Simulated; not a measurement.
# Calculated records

```
! title: 3-layer 1T-PtSe2 (AA) in a perpendicular field
! method: plane-wave DFT, PBE-D3(BJ), built-in PAW (set soft_1); PAW set soft_1 (and 1 further level or step)
! program: unnamed code
! settings of one run: cutoff 420 eV, 12×12×1 k-mesh, smearing width 0.02585 eV, 3 layers, stack 3-layer 1T-PtSe2 (AA), PAW set soft 1
! cost: 6 runs, 7.6 min in all on 4 threads of Arm Neoverse V1, shared host (the runs of this entry)
! notes: The program’s warnings: xc potential rough in thin density. The main runs have no spin polarisation; a magnetic state could lie lower and would change these results. Spin-orbit coupling is left out, which matters for the bands of elements this heavy.
! gap without field: none
! work function, upper face: 4.65 eV
! equivalent conductor thickness, atoms held: 14.4 Å
CELL_PARAMETERS angstrom
3.74794 0.00000 0.00000
-1.87397 3.24581 0.00000
0.00000 0.00000 30.40627
ATOMIC_POSITIONS crystal
Se 0.66667 0.33333 0.29599
Pt 0.00000 0.00000 0.33924
Se 0.33333 0.66667 0.38137
Se 0.66667 0.33333 0.45750
Pt 0.00000 0.00000 0.50000
Se 0.33333 0.66667 0.54250
Se 0.66667 0.33333 0.61863
Pt 0.00000 0.00000 0.66076
Se 0.33333 0.66667 0.70401
```

[Logs are printed without paths, hosts, clocks, repeated set-up lines and the standing remarks that a program may print on its own settings, such as how far it seeks lower states.]

[Hosts, paths, dates, database ids (printed as entryN), source tags and the programs' standing remarks are cut or masked in the printed files.]

[Maps of the electrostatic potential energy from the program leave out the sawtooth potential of an applied field or a dipole correction, so their vacuum need not be flat; planar profiles and work functions include it.]
